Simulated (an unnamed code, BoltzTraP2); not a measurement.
**Strain and the band edges of LuSb (invented, started as zincblende)**

What does a small strain do to the gap and valleys of LuSb (invented, started as zincblende)? The cell was relaxed beforehand at this level; its volume lies 30.1 % under that of the starting entry.

Program: the unnamed code. Level of theory: DFT PBEsol, scalar-relativistic, plane waves, PAW. Results are calculated unless marked as measured.

### Step 1. The structure

It takes space group F-43m (No. 216, cubic). Conventional cell: a = 6.745 Å, b = 6.745 Å, c = 6.745 Å, α = 90.00°, β = 90.00°, γ = 90.00°. Nearest to Lu lie 4 Sb at 2.92 Å. Nearest to Sb lie 4 Lu at 2.92 Å. Farther neighbours are not listed.

### Step 2. Tight relaxation

The runs that follow take small differences, which need a base closer to rest than an ordinary relaxation gives.

File input.yaml:

```yaml
crystal:
  lattice:
    - [0.0, 3.3726785384, 3.3726785384]
    - [3.3726785384, 0.0, 3.3726785384]
    - [3.3726785384, 3.3726785384, 0.0]
  atoms:
    - { symbol: Lu, position: [0.0, 0.0, 0.0] }
    - { symbol: Sb, position: [0.75, 0.75, 0.75] }
kpoints:
  mp_grid: { grid: [8, 8, 8] }
hamiltonian:
  xc: pbesol
scf:
  occupations: { method: fixed }
output:
  forces: true
  stress: true
  eigenvalues: true
relax:
  adjacent_minimum: "off"
  f_tol: 0.001
  max_steps: 60
  cell: { stress_tol: 0.01 }
```

On the command line:

```bash
$ dft run input.yaml --threads 2 --pin off --max-ram 5120MiB --backend cpu --events-out ev --progress --plain --runs-dir out
```

Numbers of over 12 decimals in the logs are rounded to 6 here.

Log:

```text
Engine: dft, aarch64-unknown-linux-gnu
Pseudopotentials: kind: paw
Pseudopotential: Lu, paw, valence charge 25, recommended cutoff 420 eV (normal), Lu.paw
Pseudopotential: Sb, paw, valence charge 15, recommended cutoff 420 eV (normal), Sb.paw
Functional definition: PBEsol
  exchange = pbesol_x
  correlation = pbesol_c
Crystal: 2 atoms, lattice volume = 76.728 Å³
[...]
--- Relaxed structure (3 steps of the walk, 3 accepted, 1 SCFs on fresh bases) ---
  F+E_penalty+E_count = -21020.42521165 eV   max|allowed force component| = 8.211e-17 eV/Å   (the final SCF, on the basis selected at the relaxed cell)
  cell:  # Å, volume = 76.6804 Å³
    - [0, 3.371978, 3.371978]
    - [3.371978, 0, 3.371978]
    - [3.371978, 3.371978, 0]
  atoms:
    - { symbol: Lu, position: [0, 0, 0] }
    - { symbol: Sb, position: [0.750000, 0.750000, 0.750000] }
[key lines of the parts left out:]
SCF converged after 6 iterations
Free energy (F): -21020.425212 eV
Fermi energy:    6.879252 eV
P = ⅓ Tr σ = -0.0000 GPa (-0.000 kbar)
```

The job ended after 14 s (2 threads of Arm Neoverse V2, shared host; peak memory 0.4 GiB).

Little changed from the start: no atom moved by 0.005 Å and no cell edge by 0.1 %.

This step gave:

```
free energy                         : -21020.4252 eV
pressure                            : -1.10e-5 GPa
energy per atom                     : -10510.2126 eV
volume per atom                     : 38.34 Å³
VBM k                               : 0, -0.5, -0.5
CBM k                               : 0, -0.5, -0.5
gap on the ground-state mesh        : 1.450 eV
direct gap on the ground-state mesh : 1.450 eV
```

### Step 3. Effective masses

Central differences along 13 directions give the curvature at each extremum. Two step lengths are used, which the caption names.

File input.yaml:

```yaml
crystal:
  lattice:
    - [0.0, 3.3719777722, 3.3719777722]
    - [3.3719777722, 0.0, 3.3719777722]
    - [3.3719777722, 3.3719777722, 0.0]
  atoms:
    - { symbol: Lu, position: [0.0, 0.0, 0.0] }
    - { symbol: Sb, position: [0.75, 0.75, 0.75] }
kpoints:
  mp_grid: { grid: [8, 8, 8] }
hamiltonian:
  xc: pbesol
scf:
  occupations: { method: gaussian, width: 0.01 }
  n_extra_bands: 8
output:
  eigenvalues: true
  eigenstates:
    kpoints:
      - [0.0, -0.5, -0.5]
      - [0.0, -0.495706665, -0.495706665]
      - [0.004293335, -0.5, -0.495706665]
      - [0.004293335, -0.495706665, -0.5]
      - [0.003035847, -0.496964153, -0.493928307]
      - [-0.003035847, -0.496964153, -0.5]
      - [0.003035847, -0.493928307, -0.496964153]
      - [-0.003035847, -0.5, -0.496964153]
      [... 98 more points cut here ...]
checkpoint:
  read: start.run
  write: ck
  compress: false
  write_wavefunctions: false
  write_every: 100000
```

Log:

```text
Warning: checkpoint.read: basis.xc_grid differs: saved 2, current 1 (points along each axis for each point of the dense box; where the key is left out runs that use forces, runs that use the stress, dielectric runs by a finite field, finite-displacement phonons, runs of phonons.displacement_patterns under a GGA or a meta-GGA, phonons by method: dfpt, dielectric runs by the response, runs on support functions, runs on [...]
[...]
--- Band table (eV; the first three rows and the last of 29) ---
  k-point 0: bands = [... 16 lower, 2.4000, 6.4601, 6.4601, 6.4601, 9.6785, 10.0662, 10.0662, 13.6552, ... 4 higher]
  k-point 1: bands = [... 16 lower, 2.4006, 6.0790, 6.5002, 6.5002, 9.9859, 9.9859, 10.2474, 12.6857, ... 4 higher]
  k-point 2: bands = [... 16 lower, 2.4007, 5.4138, 6.5852, 6.5852, 9.9256, 9.9256, 11.0118, 11.4598, ... 4 higher]
  k-point 28: bands = [... 16 lower, 2.3919, 5.1827, 5.6648, 6.7209, 8.5855, 10.0185, 10.3833, 11.0856, ... 4 higher]
[key lines of the parts left out:]
SCF converged after 2 iterations
Free energy (F): -21020.425209 eV
Fermi energy:    7.604150 eV
```

Elapsed: 14 s, on 2 threads; peak memory 0.38 GiB; 27 s of CPU time.

Numbers from this step:

| Quantity | Value |
| --- | --- |
| gap | 1.450 eV |
| least direct gap at the extrema | 1.450 eV |

Principal masses from central differences at 0.008 and 0.03 1/Å; none where several bands meet, where no mass tensor could be fitted or where the gap at the point is too small for a parabola. Band extrema:

```tsv
band	point	k1	k2	k3	valleys in the zone	degeneracy	E - E_VBM (eV)	direct gap there (eV)	m1 (m_e)	m2 (m_e)	m3 (m_e)	DOS mass of one valley (m_e)	conductivity mass (m_e)	non-parabolicity (1/eV)
conduction	X	0	-0.5	-0.5	3	1	1.45	1.45	1.18	1.18	1.26	1.21	1.21	-
valence	X	0	-0.5	-0.5	3	2	0	1.45	-	-	-	-	-	-
```

The refined gap is 1.450 eV, within a few meV of the value on the ground-state mesh. Spin–orbit coupling is left out, and with these heavy atoms it can move the edges and change the masses.

### Step 4. Strained cell: uniform, +0.5 %

Uniform scaling of the cell gives the volume potentials and the stiffness against it.

The cell differs from the one that the last finished run ended in (a 4.769 → 4.793 Å, b 4.769 → 4.793 Å, c 4.769 → 4.793 Å).

File input.yaml:

```yaml
crystal:
  lattice:
    - [0.0, 3.388837661, 3.388837661]
    - [3.388837661, 0.0, 3.388837661]
    - [3.388837661, 3.388837661, 0.0]
  atoms:
    - { symbol: Lu, position: [0.0, 0.0, 0.0] }
    - { symbol: Sb, position: [0.75, 0.75, 0.75] }
kpoints:
  mp_grid: { grid: [6, 6, 6] }
hamiltonian:
  xc: pbesol
scf:
  occupations: { method: gaussian, width: 0.01 }
  n_extra_bands: 7
output:
  forces: true
  stress: true
  eigenvalues: true
  eigenstates:
    kpoints:
      - [0.0, 0.5, 0.5]
      - [0.5, 0.0, 0.5]
      - [0.5, 0.5, 0.0]
      - [0.0, 0.5, 0.5]
      - [0.5, 0.0, 0.5]
      - [0.5, 0.5, 0.0]
  write_potential: true
  volumetric_format: npy
```

Log:

```text
[...]
Crystal: 2 atoms, lattice volume = 77.836 Å³
Basis set: ecut = 420 eV, 1471 PW (Γ), exchange–correlation on 72×72×72 points (8 copies of the dense FFT grid, shifted against one another)
Bands: 27, of which v1, the nominal top of the filled ones, is band 20 counted from 1 (19 counted from 0)
Symmetry: 24 space group operations
[...]
k-points: 16 of 216 (time reversal used)
[...]
k-point 0: bands = [... 16 lower, 2.1968, 6.3136, 6.3136, 6.3136, 9.4514, 9.8876, 9.8876, 13.4389, ... 3 higher]
  k-point 1: bands = [... 16 lower, 2.1976, 5.7129, 6.3785, 6.3785, 9.7735, 9.7735, 10.3534, 11.9651, ... 3 higher]
  k-point 2: bands = [... 16 lower, 2.1947, 4.9016, 6.4811, 6.4811, 9.8376, 9.8376, 10.1645, 11.4487, ... 3 higher]
  k-point 15: bands = [... 16 lower, 2.1879, 4.7739, 5.9044, 6.5942, 8.3746, 9.6747, 10.2774, 10.8448, ... 3 higher]
[key lines of the parts left out:]
SCF converged after 6 iterations
Free energy (F): -21020.422701 eV
Fermi energy:    7.448538 eV
P = ⅓ Tr σ = -0.6126 GPa (-6.126 kbar)
```

Elapsed: 3.4 s, on 2 threads; peak memory 0.36 GiB.

From the run's Fermi level; bands 1 to 20 are filled. Levels at the listed points:

```tsv
k1	k2	k3	band 18 (eV)	band 19 (eV)	band 20 (eV)	band 21 (eV)	band 22 (eV)	band 23 (eV)
0	0.5	0.5	-3.024	-0.7349	-0.7349	0.7349	1.688	3.14
0.5	0	0.5	-3.024	-0.7349	-0.7349	0.7349	1.688	3.14
0.5	0.5	0	-3.024	-0.7349	-0.7349	0.7349	1.688	3.14
0	0.5	0.5	-3.024	-0.7349	-0.7349	0.7349	1.688	3.14
0.5	0	0.5	-3.024	-0.7349	-0.7349	0.7349	1.688	3.14
0.5	0.5	0	-3.024	-0.7349	-0.7349	0.7349	1.688	3.14
```

The pressure is -0.61 GPa.

The run ends at a pressure of -0.61 GPa.

### Step 5. Strained cell: uniform, -0.5 %

The same strain reversed: the difference of the two runs gives the linear term.

The cell differs from the one that the last finished run ended in (a 4.793 → 4.745 Å, b 4.793 → 4.745 Å, c 4.793 → 4.745 Å).

input.yaml: that of step 4 with these lines changed.

```diff
@@ -2,5 +2,5 @@
   lattice:
-    - [0.0, 3.388837661, 3.388837661]
-    - [3.388837661, 0.0, 3.388837661]
-    - [3.388837661, 3.388837661, 0.0]
+    - [0.0, 3.3551178833, 3.3551178833]
+    - [3.3551178833, 0.0, 3.3551178833]
+    - [3.3551178833, 3.3551178833, 0.0]
   atoms:
```

Log:

```text
[...]
Crystal: 2 atoms, lattice volume = 75.536 Å³
Basis set: ecut = 420 eV, 1459 PW (Γ), exchange–correlation on 64×64×64 points (8 copies of the dense FFT grid, shifted against one another)
Bands: 27, of which v1, the nominal top of the filled ones, is band 20 counted from 1 (19 counted from 0)
Symmetry: 24 space group operations
[...]
k-points: 16 of 216 (time reversal used)
[...]
k-point 0: bands = [... 16 lower, 2.6074, 6.6100, 6.6100, 6.6100, 9.9099, 10.2485, 10.2485, 13.8753, ... 3 higher]
  k-point 1: bands = [... 16 lower, 2.6085, 6.0068, 6.6790, 6.6790, 10.1277, 10.1277, 10.8233, 12.4194, ... 3 higher]
  k-point 2: bands = [... 16 lower, 2.6061, 5.1842, 6.7876, 6.7876, 10.1953, 10.1953, 10.5657, 11.9076, ... 3 higher]
  k-point 15: bands = [... 16 lower, 2.6005, 5.0583, 6.2034, 6.9228, 8.6798, 10.0514, 10.6583, 11.2381, ... 3 higher]
[key lines of the parts left out:]
SCF converged after 7 iterations
Free energy (F): -21020.422653 eV
Fermi energy:    7.763414 eV
P = ⅓ Tr σ = 0.6535 GPa (6.535 kbar)
```

It took 3.8 s on 2 threads; peak memory 0.36 GiB.

From the run's Fermi level; bands 1 to 20 are filled. Levels at the listed points:

```tsv
k1	k2	k3	band 18 (eV)	band 19 (eV)	band 20 (eV)	band 21 (eV)	band 22 (eV)	band 23 (eV)
0	0.5	0.5	-3.071	-0.7142	-0.7142	0.7141	1.745	3.21
0.5	0	0.5	-3.071	-0.7142	-0.7142	0.7141	1.745	3.21
0.5	0.5	0	-3.071	-0.7142	-0.7142	0.7141	1.745	3.21
0	0.5	0.5	-3.071	-0.7142	-0.7142	0.7141	1.745	3.21
0.5	0	0.5	-3.071	-0.7142	-0.7142	0.7141	1.745	3.21
0.5	0.5	0	-3.071	-0.7142	-0.7142	0.7141	1.745	3.21
```

The pressure is 0.65 GPa.

The run ends at a pressure of 0.65 GPa.

### Step 6. Strained cell: along z, +0.5 %

A stretch along z lowers the symmetry: it can split degenerate edges and shift valleys on the z axis against those on x and y.

The cell differs from the one that the last finished run ended in (a 4.745 → 4.781 Å, b 4.745 → 4.781 Å, c 4.745 → 4.769 Å).

input.yaml: that of step 5 with these lines changed.

```diff
@@ -2,5 +2,5 @@
   lattice:
-    - [0.0, 3.3551178833, 3.3551178833]
-    - [3.3551178833, 0.0, 3.3551178833]
-    - [3.3551178833, 3.3551178833, 0.0]
+    - [0.0, 3.3719777722, 3.388837661]
+    - [3.3719777722, 0.0, 3.388837661]
+    - [3.3719777722, 3.3719777722, 0.0]
   atoms:
```

Log:

```text
[...]
Crystal: 2 atoms, lattice volume = 77.064 Å³
Basis set: ecut = 420 eV, 1459 PW (Γ), exchange–correlation on 64×64×64 points (8 copies of the dense FFT grid, shifted against one another)
Bands: 27, of which v1, the nominal top of the filled ones, is band 20 counted from 1 (19 counted from 0)
Symmetry: 8 space group operations
[...]
k-points: 30 of 216 (time reversal used)
[...]
k-point 0: bands = [... 16 lower, 2.3326, 6.4058, 6.4141, 6.4141, 9.6022, 9.9932, 10.0206, 13.5705, ... 3 higher]
  k-point 1: bands = [... 16 lower, 2.3335, 5.8098, 6.4731, 6.4820, 9.8791, 9.9013, 10.5088, 12.1145, ... 3 higher]
  k-point 2: bands = [... 16 lower, 2.3308, 4.9946, 6.5738, 6.5904, 9.9511, 9.9600, 10.2969, 11.5999, ... 3 higher]
  k-point 29: bands = [... 16 lower, 2.3252, 4.5011, 6.8374, 6.8374, 8.2747, 9.2643, 10.7171, 10.8520, ... 3 higher]
[key lines of the parts left out:]
SCF converged after 6 iterations
Free energy (F): -21020.424675 eV
Fermi energy:    7.556042 eV
P = ⅓ Tr σ = -0.2088 GPa (-2.088 kbar)
```

Run time: 5.6 s. Hardware: 2 threads; peak memory 0.4 GiB.

From the run's Fermi level; bands 1 to 20 are filled. Levels at the listed points:

```tsv
k1	k2	k3	band 18 (eV)	band 19 (eV)	band 20 (eV)	band 21 (eV)	band 22 (eV)	band 23 (eV)
0	0.5	0.5	-3.038	-0.7418	-0.7357	0.7272	1.7	3.159
0.5	0	0.5	-3.038	-0.7418	-0.7357	0.7272	1.7	3.159
0.5	0.5	0	-3.055	-0.7187	-0.7187	0.7186	1.708	3.161
0	0.5	0.5	-3.038	-0.7418	-0.7357	0.7272	1.7	3.159
0.5	0	0.5	-3.038	-0.7418	-0.7357	0.7272	1.7	3.159
0.5	0.5	0	-3.055	-0.7187	-0.7187	0.7186	1.708	3.161
```

At this level the gap is 1.44 eV on the k-mesh of the self-consistent run, which can miss the band edges.

### Step 7. Strained cell: along z, -0.5 %

The opposite sign, so that central differences cancel the even orders.

The cell differs from the one that the last finished run ended in (a 4.781 → 4.757 Å, b 4.781 → 4.757 Å, γ 59.8 → 60.2°).

input.yaml: that of step 6 with these lines changed.

```diff
@@ -2,4 +2,4 @@
   lattice:
-    - [0.0, 3.3719777722, 3.388837661]
-    - [3.3719777722, 0.0, 3.388837661]
+    - [0.0, 3.3719777722, 3.3551178833]
+    - [3.3719777722, 0.0, 3.3551178833]
     - [3.3719777722, 3.3719777722, 0.0]
```

Log:

```text
[...]
Crystal: 2 atoms, lattice volume = 76.297 Å³
Basis set: ecut = 420 eV, 1459 PW (Γ), exchange–correlation on 64×64×64 points (8 copies of the dense FFT grid, shifted against one another)
Bands: 27, of which v1, the nominal top of the filled ones, is band 20 counted from 1 (19 counted from 0)
Symmetry: 8 space group operations
[...]
k-points: 30 of 216 (time reversal used)
[...]
k-point 0: bands = [... 16 lower, 2.4695, 6.5074, 6.5074, 6.5156, 9.7550, 10.1128, 10.1417, 13.7222, ... 3 higher]
  k-point 1: bands = [... 16 lower, 2.4705, 5.9077, 6.5733, 6.5822, 9.9973, 10.0192, 10.6655, 12.2659, ... 3 higher]
  k-point 2: bands = [... 16 lower, 2.4679, 5.0889, 6.6759, 6.6926, 10.0704, 10.0791, 10.4306, 11.7529, ... 3 higher]
  k-point 29: bands = [... 16 lower, 2.4621, 4.6134, 6.9224, 6.9224, 8.3842, 9.3779, 10.8424, 10.9845, ... 3 higher]
[key lines of the parts left out:]
SCF converged after 6 iterations
Free energy (F): -21020.424687 eV
Fermi energy:    7.660579 eV
P = ⅓ Tr σ = 0.2129 GPa (2.129 kbar)
```

Run time: 5.6 s. Hardware: 2 threads; peak memory 0.39 GiB.

From the run's Fermi level; bands 1 to 20 are filled. Levels at the listed points:

```tsv
k1	k2	k3	band 18 (eV)	band 19 (eV)	band 20 (eV)	band 21 (eV)	band 22 (eV)	band 23 (eV)
0	0.5	0.5	-3.065	-0.721	-0.7149	0.7149	1.725	3.184
0.5	0	0.5	-3.065	-0.721	-0.7149	0.7149	1.725	3.184
0.5	0.5	0	-3.047	-0.7382	-0.7382	0.7237	1.717	3.182
0	0.5	0.5	-3.065	-0.721	-0.7149	0.7149	1.725	3.184
0.5	0	0.5	-3.065	-0.721	-0.7149	0.7149	1.725	3.184
0.5	0.5	0	-3.047	-0.7382	-0.7382	0.7237	1.717	3.182
```

The run ends at a pressure of 0.21 GPa.

[end of part 1 of 2]

[Launcher and loader lines and one remark on files are left out of these logs.]

[Logs are printed without paths, hosts, clocks, repeated set-up lines and the standing remarks that a program may print on its own settings, such as how far it seeks lower states.]

[Hosts, paths, dates, database ids (printed as entryN), source tags and the programs' standing remarks are cut or masked in the printed files.]
